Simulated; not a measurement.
# Calculated records

```json
{"subject": "I(V) of Au(100) + 4 layers Pt(100) / 4.0 Å vacuum / Au(100)", "lattice_ang": [[2.8838, 0.0, 0.0], [0.0, 2.8838, 0.0], [0.0, 0.0, 70.227]], "atoms": [["Au", 0.0, 0.0, 0.0997], ["Au", 0.5, 0.5, 0.1287], ["Au", 0.0, 0.0, 0.1577], ["Au", 0.5, 0.5, 0.1868], ["Au", 0.0, 0.0, 0.2158], ["Au", 0.5, 0.5, 0.2449], ["Au", 0.0, 0.0, 0.2739], ["Au", 0.5, 0.5, 0.3029], ["Au", 0.0, 0.0, 0.332], ["Au", 0.5, 0.5, 0.361], ["Au", 0.0, 0.0, 0.39], ["Au", 0.5, 0.5, 0.4191], ["Pt", 0.0, 0.0, 0.4465], ["Pt", 0.5, 0.5, 0.4723], ["Pt", 0.0, 0.0, 0.4981], ["Pt", 0.5, 0.5, 0.524], ["Au", 0.5, 0.5, 0.5809], ["Au", 0.0, 0.0, 0.61], ["Au", 0.5, 0.5, 0.639], ["Au", 0.0, 0.0, 0.668], ["Au", 0.5, 0.5, 0.6971], ["Au", 0.0, 0.0, 0.7261], ["Au", 0.5, 0.5, 0.7551], ["Au", 0.0, 0.0, 0.7842], ["Au", 0.5, 0.5, 0.8132], ["Au", 0.0, 0.0, 0.8423], ["Au", 0.5, 0.5, 0.8713], ["Au", 0.0, 0.0, 0.9003]], "method": "plane-wave DFT, PBE, PAW files; density and current solved under bias between two reservoirs (Landauer), atoms on ideal sites; PAW set soft_1 (and 1 further level or step)", "program": "unnamed code", "settings_of_one_run": "cutoff 420 eV, 7×7×1 k-mesh, Fermi-Dirac occupations, smearing width 0.1 eV, lead face Au(100), overlayer Pt(100), overlayer layers 4, gap 4 A, plane to plane, PAW set soft 1", "cost": "2 runs, 9.1 min in all on 4 threads of Intel Xeon Platinum 8559C (Emerald Rapids), shared host (the runs of this entry)", "notes": "The program’s warnings: xc potential rough in thin density. Spin-orbit coupling is left out, which matters for Au and Pt.", "results": {"conductance_at_0_v": "2.0e14 S/m²", "current_density_at_minus_1_v": "-2.02e14 A/m²", "current_density_at_minus_0p5_v": "-9.77e13 A/m²", "current_density_at_0p5_v": "1.01e14 A/m²", "current_density_at_1_v": "2.01e14 A/m²", "voltage_drop_at_1_v": "0.751 V"}}
```

[Logs are printed without paths, hosts, clocks, repeated set-up lines and the standing remarks that a program may print on its own settings, such as how far it seeks lower states.]

[Hosts, paths, dates, database ids (printed as entryN), source tags and the programs' standing remarks are cut or masked in the printed files.]
